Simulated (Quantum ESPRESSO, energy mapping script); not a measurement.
## MnCl2 monolayer: energy mapping under PBE+U (4.6 eV), QE, GBRV (strain in the plane to area × 0.95)

Aim: the exchange couplings of MnCl2 monolayer from the energies of a few collinear orders, and the ordering temperature that they give.

Program: Quantum ESPRESSO 7.5. Level of theory: PBE with U = 4.6 eV on Mn d, ortho-atomic projectors; plane waves, U on orthogonalised atomic orbitals unless named otherwise, collinear spin, no spin–orbit coupling. Results are calculated unless marked as measured.

### Step 1. The structure

The cell holds 3 atoms: 1 Mn and 2 Cl. Cell: a = 3.593 Å, b = 3.593 Å, c = 17.912 Å, α = 90.0°, β = 90.0°, γ = 120.0°. It derives from MnCl2. one layer cut from the bulk crystal, unrelaxed, 15 A of vacuum. Vacuum lies along c.

Coordinates:

```cif
data_structure
_symmetry_space_group_name_H-M 'P 1'
_symmetry_Int_Tables_number 1
_cell_length_a 3.5927
_cell_length_b 3.5927
_cell_length_c 17.9117
_cell_angle_alpha 90.000
_cell_angle_beta 90.000
_cell_angle_gamma 120.000
_cell_volume 200.22
loop_
_atom_site_label
_atom_site_type_symbol
_atom_site_fract_x
_atom_site_fract_y
_atom_site_fract_z
_atom_site_occupancy
Mn1 Mn 0.00000 0.00000 0.50000 1
Cl2 Cl 0.66667 0.33333 0.58128 1
Cl3 Cl 0.33333 0.66667 0.41872 1
```

This cell differs from the given one by: strain in the plane to area × 0.95. Atoms follow the cell and are not relaxed.

The U corrects the self-interaction that lets semilocal functionals spread d and f electrons too far. Its value here is typed, not computed. These runs use Quantum ESPRESSO.

### Step 2. Run 1 (parallel; cell A, 6 atoms)

Each cell gets its own parallel run on the same mesh, so that most of the mesh error cancels in the differences.

The potential files are GBRV's for PBE; pw.x takes the functional from them.

File pw.in:

```
&control
  calculation = 'scf'
  prefix = 'pw'
  outdir = './tmp/'
  pseudo_dir = './pseudo/'
  verbosity = 'low'
/
&system
  ibrav = 0
  nat = 6
  ntyp = 2
  ecutwfc = 45
  ecutrho = 360
  nbnd = 46
  occupations = 'smearing'
  smearing = 'fd'
  degauss = 0.00367493
  nspin = 2
  starting_magnetization(1) = 0.3000
/
&electrons
  conv_thr = 1.5e-08
  electron_maxstep = 120
  mixing_beta = 0.3
  mixing_mode = 'plain'
/
ATOMIC_SPECIES
  Mn 54.9380 Mn.upf
  Cl 35.4500 Cl.upf
CELL_PARAMETERS angstrom
  3.59266860 0.00000000 0.00000000
  -3.59266860 6.22268455 0.00000000
  0.00000000 0.00000000 17.91166700
ATOMIC_POSITIONS crystal
  Mn 0.00000000 0.00000000 0.50000000
  Mn 0.00000000 0.50000000 0.50000000
  Cl 0.66666667 0.16666667 0.58127800
  Cl 0.66666667 0.66666667 0.58127800
  Cl 0.33333333 0.33333333 0.41872200
  Cl 0.33333333 0.83333333 0.41872200
K_POINTS automatic
  8 4 1 0 0 0
HUBBARD {ortho-atomic}
U Mn-3d 4.6
```

Launch:

```sh
OMP_NUM_THREADS=1 mpirun -n 4 pw.x -nk 4 -in pw.in > pw.out
```

Log:

```text
Program PWSCF v.7.5 starts
[...]
unit-cell volume          =    2702.2626 (a.u.)^3
     number of atoms/cell      =            6
[...]
number of electrons       =        58.00
     number of Kohn-Sham states=           46
     kinetic-energy cutoff     =      45.0000  Ry
     charge density cutoff     =     360.0000  Ry
     scf convergence threshold =      1.5E-08
[...]
Exchange-correlation=  SLA  PW   PBX  PBC
[...]
Hubbard projectors: ortho-atomic
     Hubbard parameters of DFT+U (Dudarev formulation) in eV:
[...]
atomic species   magnetization
[...]
4 Sym. Ops., with inversion, found
[...]
number of k points=    13  Fermi-Dirac smearing, width (Ry)=  0.0037
[...]
Number of occupied Hubbard levels =   10.0000
     Atomic wfc used for Hubbard projectors are orthogonalized
[...]
iteration #  1     ecut=    45.00 Ry     beta= 0.30
[...]
Number of occupied Hubbard levels =   10.2429
[...]
total energy              =    -555.88781564 Ry
     estimated scf accuracy    <       0.38391563 Ry
     total magnetization       =    10.00 Bohr mag/cell
     absolute magnetization    =    10.00 Bohr mag/cell
     iteration #  2     ecut=    45.00 Ry     beta= 0.30
[...]
total energy              =    -555.94708051 Ry
     estimated scf accuracy    <       0.05032400 Ry
     total magnetization       =    10.00 Bohr mag/cell
     absolute magnetization    =    10.00 Bohr mag/cell
     iteration #  3     ecut=    45.00 Ry     beta= 0.30
[...]
total energy              =    -555.96101597 Ry
     estimated scf accuracy    <       0.01634403 Ry
     total magnetization       =    10.00 Bohr mag/cell
     absolute magnetization    =    10.00 Bohr mag/cell
     iteration #  4     ecut=    45.00 Ry     beta= 0.30
[...]
total energy              =    -555.96466279 Ry
     estimated scf accuracy    <       0.00325071 Ry
     total magnetization       =    10.00 Bohr mag/cell
     absolute magnetization    =    10.00 Bohr mag/cell
     iteration #  5     ecut=    45.00 Ry     beta= 0.30
[...]
total energy              =    -555.96502157 Ry
     estimated scf accuracy    <       0.00019881 Ry
     total magnetization       =    10.00 Bohr mag/cell
     absolute magnetization    =    10.00 Bohr mag/cell
     iteration #  6     ecut=    45.00 Ry     beta= 0.30
[...]
total energy              =    -555.96509716 Ry
     estimated scf accuracy    <       0.00003935 Ry
     total magnetization       =    10.00 Bohr mag/cell
     absolute magnetization    =    10.00 Bohr mag/cell
     iteration #  7     ecut=    45.00 Ry     beta= 0.30
[...]
total energy              =    -555.96510941 Ry
     estimated scf accuracy    <       0.00000157 Ry
     total magnetization       =    10.00 Bohr mag/cell
     absolute magnetization    =    10.00 Bohr mag/cell
     iteration #  8     ecut=    45.00 Ry     beta= 0.30
[...]
total energy              =    -555.96511030 Ry
     estimated scf accuracy    <       0.00000293 Ry
     total magnetization       =    10.00 Bohr mag/cell
     absolute magnetization    =    10.00 Bohr mag/cell
     iteration #  9     ecut=    45.00 Ry     beta= 0.30
[...]
total energy              =    -555.96511165 Ry
     estimated scf accuracy    <       0.00000129 Ry
     total magnetization       =    10.00 Bohr mag/cell
     absolute magnetization    =    10.00 Bohr mag/cell
     iteration # 10     ecut=    45.00 Ry     beta= 0.30
[...]
total energy              =    -555.96511181 Ry
     estimated scf accuracy    <       0.00000014 Ry
     total magnetization       =    10.00 Bohr mag/cell
     absolute magnetization    =    10.00 Bohr mag/cell
     iteration # 11     ecut=    45.00 Ry     beta= 0.30
[...]
Magnetic moment per site  (integrated on atomic sphere of radius R)
     atom   1 (R=0.291)  charge= 13.0258  magn=  4.4965
     atom   2 (R=0.291)  charge= 13.0260  magn=  4.4966
     atom   3 (R=0.291)  charge=  5.6139  magn=  0.0646
     atom   4 (R=0.291)  charge=  5.6137  magn=  0.0646
     atom   5 (R=0.291)  charge=  5.6137  magn=  0.0646
     atom   6 (R=0.291)  charge=  5.6139  magn=  0.0646
     End of self-consistent calculation
     =================== HUBBARD OCCUPATIONS ===================
     ------------------------ ATOM    1 ------------------------
     Tr[ns(  1)] (up, down, total) =   4.98684  0.23308  5.21992
     Atomic magnetic moment for atom   1 =   4.75376
     SPIN  1
     eigenvalues:
       0.997  0.997  0.998  0.998  0.998
     eigenvectors (columns):
       0.000 -0.000 -0.000 -0.000 -1.000
       0.809  0.000  0.000  0.588 -0.000
       0.000 -0.809  0.588 -0.000 -0.000
      -0.000  0.588  0.809 -0.000 -0.000
      -0.588 -0.000  0.000  0.809 -0.000
     occupation matrix ns (before diag.):
       0.998 -0.000  0.000  0.000  0.000
      -0.000  0.997 -0.000  0.000  0.001
       0.000 -0.000  0.997  0.001  0.000
       0.000  0.000  0.001  0.997 -0.000
[...]
SPIN  2
     eigenvalues:
[...]
eigenvectors (columns):
[...]
occupation matrix ns (before diag.):
[...]
------------------------ ATOM    2 ------------------------
     Tr[ns(  2)] (up, down, total) =   4.98684  0.23308  5.21992
     Atomic magnetic moment for atom   2 =   4.75376
     SPIN  1
     eigenvalues:
[...]
eigenvectors (columns):
[...]
occupation matrix ns (before diag.):
[...]
SPIN  2
     eigenvalues:
[...]
eigenvectors (columns):
[...]
occupation matrix ns (before diag.):
       0.018 -0.000  0.000 -0.000  0.000
      -0.000  0.065 -0.000  0.000 -0.034
       0.000 -0.000  0.065 -0.034  0.000
      -0.000  0.000 -0.034  0.043 -0.000
       0.000 -0.034  0.000 -0.000  0.043
     Number of occupied Hubbard levels =   10.4398
 ------ SPIN UP ------------
          k = 0.0000 0.0000 0.0000 ( 13795 PWs)   bands (ev):
   -84.0562 -84.0558 -52.7983 -52.7921 -52.7899 -52.7899 -52.7796 -52.7785
   -17.9899 -17.3801 -17.3139 -17.2489  -8.6582  -8.4865  -8.2487  -8.2487
    -8.1036  -7.9201  -7.3297  -7.3297  -7.1525  -7.0814  -7.0508  -6.2693
    -6.0647  -5.5829  -5.3935  -4.9868  -4.4322  -4.4322  -3.6855  -3.5215
    -3.3569  -3.3569   1.2168   2.1906   2.7455   3.2786   3.3868   3.5412
     4.5079   5.3093   5.4454   5.4822   6.2137   6.2137
          k = 0.0000 0.1443 0.0000 ( 13789 PWs)   bands (ev):
   -84.0561 -84.0558 -52.7971 -52.7918 -52.7912 -52.7903 -52.7795 -52.7787
   -17.9016 -17.4284 -17.3582 -17.2618  -8.4625  -8.3641  -8.2707  -8.1913
    -8.0847  -8.0062  -7.5463  -7.4117  -7.3609  -7.1861  -6.6276  -6.2059
    -6.1601  -5.3748  -5.1826  -4.8809  -4.7415  -4.5066  -3.8239  -3.7724
    -3.5257  -3.4264   1.7118   2.4224   3.3034   3.3769   3.6038   3.8200
     4.6143   5.1121   5.2143   5.5757   5.7793   5.8373
          k = 0.0000-0.2887 0.0000 ( 13746 PWs)   bands (ev):
[...]
4.5217   4.5218   5.0624   5.0624   5.6088   5.6089
          k = 0.1250 0.0722 0.0000 ( 13800 PWs)   bands (ev):
[...]
4.6143   5.3172   5.5757   5.6882   5.7793   6.0368
          k = 0.1250 0.2165 0.0000 ( 13759 PWs)   bands (ev):
[...]
4.6446   4.6563   5.0609   5.5002   5.6592   5.7720
          k = 0.2500 0.1443 0.0000 ( 13748 PWs)   bands (ev):
[...]
4.6033   5.0624   5.6088   5.8714   6.2545   6.2844
          k = 0.2500 0.2887 0.0000 ( 13744 PWs)   bands (ev):
[...]
5.0608   5.0609   5.6593   5.6594   5.9574   5.9577
          k = 0.2500 0.0000 0.0000 ( 13786 PWs)   bands (ev):
[...]
4.6446   4.9291   5.5002   5.7721   6.4586   6.4779
          k = 0.3750 0.2165 0.0000 ( 13763 PWs)   bands (ev):
[...]
5.3172   5.6882   5.8370   6.0363   6.1603   6.3439
          k = 0.3750-0.0722 0.0000 ( 13771 PWs)   bands (ev):
[...]
5.0609   5.6592   5.9560   6.0158   6.4586   6.4780
          k =-0.5000-0.2887 0.0000 ( 13800 PWs)   bands (ev):
[...]
k =-0.5000-0.1443 0.0000 ( 13774 PWs)   bands (ev):
[...]
k =-0.5000-0.5774 0.0000 ( 13750 PWs)   bands (ev):
[...]
------ SPIN DOWN ----------
          k = 0.0000 0.0000 0.0000 ( 13795 PWs)   bands (ev):
[...]
k = 0.0000 0.1443 0.0000 ( 13789 PWs)   bands (ev):
[...]
k = 0.0000-0.2887 0.0000 ( 13746 PWs)   bands (ev):
[...]
k = 0.1250 0.0722 0.0000 ( 13800 PWs)   bands (ev):
[...]
k = 0.1250 0.2165 0.0000 ( 13759 PWs)   bands (ev):
[...]
k = 0.2500 0.1443 0.0000 ( 13748 PWs)   bands (ev):
[...]
k = 0.2500 0.2887 0.0000 ( 13744 PWs)   bands (ev):
[...]
k = 0.2500 0.0000 0.0000 ( 13786 PWs)   bands (ev):
[...]
k = 0.3750 0.2165 0.0000 ( 13763 PWs)   bands (ev):
[...]
5.8615   6.1783   6.1847   6.6186   6.6565   6.7959
          k = 0.3750-0.0722 0.0000 ( 13771 PWs)   bands (ev):
[...]
5.7379   5.9123   6.5283   6.6590   6.8646   6.9160
          k =-0.5000-0.2887 0.0000 ( 13800 PWs)   bands (ev):
[...]
6.2391   6.2392   7.0087   7.0088   7.3052   7.3052
          k =-0.5000-0.1443 0.0000 ( 13774 PWs)   bands (ev):
[...]
6.1846   6.1847   6.6565   6.6565   6.7959   6.7961
          k =-0.5000-0.5774 0.0000 ( 13750 PWs)   bands (ev):
   -78.8172 -78.8172 -47.6781 -47.6781 -47.6735 -47.6735 -47.6496 -47.6496
   -17.1818 -17.1818 -17.0183 -17.0183  -6.9981  -6.9981  -6.5926  -6.5926
    -6.0414  -6.0414  -5.5017  -5.5017  -5.4368  -5.4368  -5.0303  -5.0303
     1.4987   1.4988   1.5189   1.5189   1.8450   1.8450   2.1568   2.1569
     2.2566   2.2566   4.2084   4.2084   5.1662   5.1663   5.1796   5.1797
     6.0774   6.0774   6.7763   6.7767   6.8264   6.8267
     the Fermi energy is    -0.8537 ev
!    total energy              =    -555.96511189 Ry
     estimated scf accuracy    <          6.2E-09 Ry
     smearing contrib. (-TS)   =      -0.00000000 Ry
     internal energy E=F+TS    =    -555.96511189 Ry
     The total energy is F=E-TS. E is the sum of the following terms:
     one-electron contribution =   -2127.99434220 Ry
     hartree contribution      =    1064.86096397 Ry
     xc contribution           =     -91.40046154 Ry
     ewald contribution        =     598.49123280 Ry
     Hubbard energy            =       0.07749508 Ry
     total magnetization       =    10.00 Bohr mag/cell
     absolute magnetization    =    10.00 Bohr mag/cell
     convergence has been achieved in  11 iterations
=------------------------------------------------------------------------------=
   JOB DONE.
=------------------------------------------------------------------------------=
```

The job ended after 2.7 min (4 MPI ranks of Arm Neoverse V1, shared host; peak memory 2.2 GiB; 11 min of CPU time).

Spin moment in the sphere by atom:

| atom | spin moment in the sphere (μB) |
| --- | --- |
| Mn1 | 4.50 |
| Mn2 | 4.50 |
| Cl3 | 0.06 |
| Cl4 | 0.06 |
| Cl5 | 0.06 |
| Cl6 | 0.06 |

The run ends ferromagnetic.

### Step 3. Compensated +− start in cell A (6 atoms)

This order reverses 4 of the 6 neighbours at 3.59 Å and 4 of the 6 neighbours at 6.22 Å, counted for an average magnetic atom.

Changes to pw.in since step 2:

```diff
@@ -10,6 +10,6 @@
   nat = 6
-  ntyp = 2
+  ntyp = 3
   ecutwfc = 45
   ecutrho = 360
-  nbnd = 46
+  nbnd = 41
   occupations = 'smearing'
@@ -19,2 +19,3 @@
   starting_magnetization(1) = 0.3000
+  starting_magnetization(2) = -0.3000
 /
@@ -27,3 +28,4 @@
 ATOMIC_SPECIES
-  Mn 54.9380 Mn.upf
+  Mn1 54.9380 Mn.upf
+  Mn2 54.9380 Mn.upf
   Cl 35.4500 Cl.upf
@@ -34,4 +36,4 @@
 ATOMIC_POSITIONS crystal
-  Mn 0.00000000 0.00000000 0.50000000
-  Mn 0.00000000 0.50000000 0.50000000
+  Mn1 0.00000000 0.00000000 0.50000000
+  Mn2 0.00000000 0.50000000 0.50000000
   Cl 0.66666667 0.16666667 0.58127800
@@ -43,2 +45,3 @@
 HUBBARD {ortho-atomic}
-U Mn-3d 4.6
+U Mn1-3d 4.6
+U Mn2-3d 4.6
```

Log:

```text
[banner, memory and clock lines left out]
Program PWSCF v.7.5 starts
[...]
unit-cell volume          =    2702.2626 (a.u.)^3
     number of atoms/cell      =            6
[...]
number of electrons       =        58.00
     number of Kohn-Sham states=           41
     kinetic-energy cutoff     =      45.0000  Ry
     charge density cutoff     =     360.0000  Ry
     scf convergence threshold =      1.5E-08
[...]
Exchange-correlation=  SLA  PW   PBX  PBC
[...]
Hubbard projectors: ortho-atomic
     Hubbard parameters of DFT+U (Dudarev formulation) in eV:
[...]
atomic species   magnetization
[...]
4 Sym. Ops., with inversion, found
[...]
number of k points=    13  Fermi-Dirac smearing, width (Ry)=  0.0037
[...]
Number of occupied Hubbard levels =   10.0000
     Atomic wfc used for Hubbard projectors are orthogonalized
[...]
iteration #  1     ecut=    45.00 Ry     beta= 0.30
[...]
Number of occupied Hubbard levels =   10.2467
[...]
total energy              =    -555.88761915 Ry
     estimated scf accuracy    <       0.38736359 Ry
     total magnetization       =    -0.00 Bohr mag/cell
     absolute magnetization    =     9.75 Bohr mag/cell
     iteration #  2     ecut=    45.00 Ry     beta= 0.30
[...]
total energy              =    -555.94710510 Ry
     estimated scf accuracy    <       0.05149857 Ry
     total magnetization       =    -0.00 Bohr mag/cell
     absolute magnetization    =     9.74 Bohr mag/cell
     iteration #  3     ecut=    45.00 Ry     beta= 0.30
[...]
total energy              =    -555.96157802 Ry
     estimated scf accuracy    <       0.01680235 Ry
     total magnetization       =     0.00 Bohr mag/cell
     absolute magnetization    =     9.76 Bohr mag/cell
[...]
total energy              =    -555.96592361 Ry
[...]
iteration # 10     ecut=    45.00 Ry     beta= 0.30
[...]
total energy              =    -555.96592362 Ry
     estimated scf accuracy    <       0.00000023 Ry
     total magnetization       =    -0.00 Bohr mag/cell
     absolute magnetization    =     9.79 Bohr mag/cell
     iteration # 11     ecut=    45.00 Ry     beta= 0.30
[...]
Magnetic moment per site  (integrated on atomic sphere of radius R)
     atom   1 (R=0.291)  charge= 13.0246  magn=  4.4908
     atom   2 (R=0.291)  charge= 13.0248  magn= -4.4909
[...]
------------------------ ATOM    2 ------------------------
     Tr[ns(  2)] (up, down, total) =   0.23449  4.98556  5.22005
     Atomic magnetic moment for atom   2 =  -4.75107
     SPIN  1
     eigenvalues:
[...]
eigenvectors (columns):
[...]
occupation matrix ns (before diag.):
[...]
SPIN  2
     eigenvalues:
[...]
eigenvectors (columns):
[...]
occupation matrix ns (before diag.):
[...]
-0.000  0.000  0.000  0.997 -0.000
       0.000  0.000  0.000 -0.000  0.997
     Number of occupied Hubbard levels =   10.4401
 ------ SPIN UP ------------
          k = 0.0000 0.0000 0.0000 ( 13795 PWs)   bands (ev):
   -84.0718 -78.8372 -52.8110 -52.8057 -52.7934 -47.6925 -47.6883 -47.6712
   -17.9223 -17.3349 -17.1996 -17.1800  -8.3184  -8.1452  -8.0961  -7.8849
    -7.3681  -6.9775  -6.7595  -6.2322  -5.5102  -5.3186  -5.0905  -4.9449
[...]
4.6123
          k = 0.0000 0.1443 0.0000 ( 13789 PWs)   bands (ev):
[...]
4.7569
          k = 0.0000-0.2887 0.0000 ( 13746 PWs)   bands (ev):
[...]
4.6392
          k = 0.1250 0.0722 0.0000 ( 13800 PWs)   bands (ev):
[...]
k = 0.3750-0.0722 0.0000 ( 13771 PWs)   bands (ev):
[...]
k =-0.5000-0.2887 0.0000 ( 13800 PWs)   bands (ev):
[...]
k =-0.5000-0.1443 0.0000 ( 13774 PWs)   bands (ev):
[...]
k =-0.5000-0.5774 0.0000 ( 13750 PWs)   bands (ev):
[...]
------ SPIN DOWN ----------
[...]
k = 0.0000-0.2887 0.0000 ( 13746 PWs)   bands (ev):
[...]
k = 0.2500 0.0000 0.0000 ( 13786 PWs)   bands (ev):
[...]
k = 0.3750 0.2165 0.0000 ( 13763 PWs)   bands (ev):
[...]
k = 0.3750-0.0722 0.0000 ( 13771 PWs)   bands (ev):
[...]
k =-0.5000-0.2887 0.0000 ( 13800 PWs)   bands (ev):
[...]
k =-0.5000-0.1443 0.0000 ( 13774 PWs)   bands (ev):
[...]
5.9231
          k =-0.5000-0.5774 0.0000 ( 13750 PWs)   bands (ev):
[...]
-5.4821  -5.1325  -5.0661  -4.0380  -3.7033   1.4793   1.5025   1.8264
     2.1404   2.2335   2.9155   4.1858   4.6868   4.8356   4.9340   5.0595
     5.9201
     the Fermi energy is    -2.1045 ev
!    total energy              =    -555.96592371 Ry
     estimated scf accuracy    <       0.00000001 Ry
     smearing contrib. (-TS)   =      -0.00000000 Ry
     internal energy E=F+TS    =    -555.96592371 Ry
     The total energy is F=E-TS. E is the sum of the following terms:
     one-electron contribution =   -2127.96501939 Ry
     hartree contribution      =    1064.82560821 Ry
     xc contribution           =     -91.39611137 Ry
     ewald contribution        =     598.49123280 Ry
     Hubbard energy            =       0.07836602 Ry
     total magnetization       =    -0.00 Bohr mag/cell
     absolute magnetization    =     9.79 Bohr mag/cell
     convergence has been achieved in  11 iterations
```

Run time: 2.4 min. Hardware: 4 MPI ranks; peak memory 2.2 GiB; 9.7 min of CPU time.

Spin moment in the sphere by atom:

| atom | spin moment in the sphere (μB) |
| --- | --- |
| Mn1 | 4.49 |
| Mn2 | -4.49 |
| Cl3 | 0.02 |
| Cl4 | -0.02 |
| Cl5 | -0.02 |
| Cl6 | 0.02 |

The run ends antiferromagnetic, 5.52 meV a magnetic atom below the parallel order of its cell.

### Step 4. Order 3: parallel, cell B of 9 atoms

A new cell needs its own zero of energy.

File pw.in:

```
&control
  calculation = 'scf'
  prefix = 'pw'
  outdir = './tmp/'
  pseudo_dir = './pseudo/'
  verbosity = 'low'
/
&system
  ibrav = 0
  nat = 9
  ntyp = 2
  ecutwfc = 45
  ecutrho = 360
  nbnd = 67
  occupations = 'smearing'
  smearing = 'fd'
  degauss = 0.00367493
  nspin = 2
  starting_magnetization(1) = 0.3000
/
&electrons
  conv_thr = 2.2e-08
  electron_maxstep = 120
  mixing_beta = 0.3
  mixing_mode = 'plain'
/
ATOMIC_SPECIES
  Mn 54.9380 Mn.upf
  Cl 35.4500 Cl.upf
CELL_PARAMETERS angstrom
  3.59266860 0.00000000 0.00000000
  -5.38900290 9.33402682 0.00000000
  0.00000000 0.00000000 17.91166700
ATOMIC_POSITIONS crystal
  Mn 0.00000000 0.00000000 0.50000000
  Mn 0.00000000 0.33333333 0.50000000
  Mn 0.00000000 0.66666667 0.50000000
  Cl 0.66666667 0.11111111 0.58127800
  Cl 0.66666667 0.44444444 0.58127800
  Cl 0.66666667 0.77777778 0.58127800
  Cl 0.33333333 0.22222222 0.41872200
  Cl 0.33333333 0.55555556 0.41872200
  Cl 0.33333333 0.88888889 0.41872200
K_POINTS automatic
  9 3 1 0 0 0
HUBBARD {ortho-atomic}
U Mn-3d 4.6
```

Log:

```text
[banner, memory and clock lines left out]
Program PWSCF v.7.5 starts
[...]
unit-cell volume          =    4053.3939 (a.u.)^3
     number of atoms/cell      =            9
[...]
number of electrons       =        87.00
     number of Kohn-Sham states=           67
     kinetic-energy cutoff     =      45.0000  Ry
     charge density cutoff     =     360.0000  Ry
[...]
The total energy is F=E-TS. E is the sum of the following terms:
     one-electron contribution =   -3191.99124375 Ry
     hartree contribution      =    1597.29117904 Ry
     xc contribution           =    -137.10070139 Ry
     ewald contribution        =     897.73684988 Ry
     Hubbard energy            =       0.11624259 Ry
     total magnetization       =    15.00 Bohr mag/cell
     absolute magnetization    =    15.00 Bohr mag/cell
     convergence has been achieved in  11 iterations
[key lines of the parts left out:]
!    total energy              =    -833.94767364 Ry
the Fermi energy is    -1.1927 ev
```

The job ended after 4.6 min (4 MPI ranks; peak memory 3.4 GiB; 18 min of CPU time).

The run ends ferromagnetic. For each magnetic atom its energy differs from the parallel run of the first cell by -0.03 meV, an error that one common reference would have brought in.

[end of part 1 of 2]

[Logs and program files are shortened in this print: banners, set-up blocks, solver, clock and traceback lines can be left out without a mark of their own.]

[Logs are printed without paths, hosts, clocks, repeated set-up lines and the standing remarks that a program may print on its own settings, such as how far it seeks lower states.]

[Hosts, paths, dates, database ids (printed as entryN), source tags and the programs' standing remarks are cut or masked in the printed files.]

[Where a cell is said to come from a database of computed structures, the database is the Materials Project.]
